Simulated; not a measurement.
# 1T-PdTe2 under 1T-SrCl2, AB: dipole of the cell against applied field, fitted and tested on a withheld row

System: 1T-PdTe2 under 1T-SrCl2, AB, 2 Te, 1 Pd, 2 Cl and 1 Sr in the cell. Cell as run: a = 4.113, b = 4.113, c = 26.861 Å, angles 90.0, 90.0, 120.0°, 6 atoms. From the study “Stack of 1T-PdTe2 under 1T-SrCl2, shifted by a third of the diagonal in a perpendicular field”.

Method: plane-wave DFT, PBE-D3(BJ), built-in PAW; response to a field along the normal, atoms held. The program's warnings: xc potential rough in thin density. Semilocal functionals give gaps that are too small, and excitons are not included. The field series itself is without spin-orbit coupling.

Results; the value marked ? is withheld:

```csv
applied field (V/Å),dipole of the cell (e·Å)
-0.3,-0.2220
-0.1,-0.0738
0,?
0.1,0.0745
0.5,0.3724
```

Q: Choose a law, fit it, and give the withheld dipole of the cell (applied field = 0 V/Å).

**Law.** In a weak field the induced dipole is proportional to the field, so the points should lie on a straight line whose intercept is the permanent dipole. In symbols, p = c0 + c1 F, with dipole of the cell in e·Å.

**Fit.** Least squares on 4 rows: the means are 0.05 for F and 0.037775 for the value; the sums about the means are Sxx = 0.35 and Sxy = 0.260075. So c1 = Sxy/Sxx = 0.743071 and c0 = 0.037775 − c1 × 0.05 = 6.2143e-4.

```csv
applied field (V/Å),computed,fit,computed − fit
-0.3,-0.2220,-0.22230,0.00030
-0.1,-0.0738,-0.07369,-0.00011
0.1,0.0745,0.07493,-0.00043
0.5,0.3724,0.37216,0.00024
```

The slope, 0.743 e Å²/V, is the response of the cell; times 14.40 eV Å it is a polarisability volume α of 10.7 Å³. Over the cell's area of 14.65 Å², 4πα/A = 9.18 Å, which in a slab model is d (1 − 1/ε).

**Prediction.** At applied field = 0 V/Å the law predicts 0.00062 e·Å. The computed value is 0.0003 e·Å, 0.00032 below the prediction. The row lies between fitted rows, so this is an interpolation. The miss is about equal to the rms residual of the fit, 0.00029.

Wall times in the study that this comes from, which may hold more runs than are used here (PBE-D3(BJ), SrTe2PdCl2, 6 atoms, k-mesh 12×12×1, cutoff 420 eV), all on 4 threads of AMD EPYC 9R14 (Zen 4), shared host:

| run | runs | wall time |
| --- | --- | --- |
| SCF, bands and DOS | 2 | 19 to 21 s each |
| SCF and bands | 3 | 13 s each |

[Logs are printed without paths, hosts, clocks, repeated set-up lines and the standing remarks that a program may print on its own settings, such as how far it seeks lower states.]

[Hosts, paths, dates, database ids (printed as entryN), source tags and the programs' standing remarks are cut or masked in the printed files.]

[Maps of the electrostatic potential energy from the program leave out the sawtooth potential of an applied field or a dipole correction, so their vacuum need not be flat; planar profiles and work functions include it.]
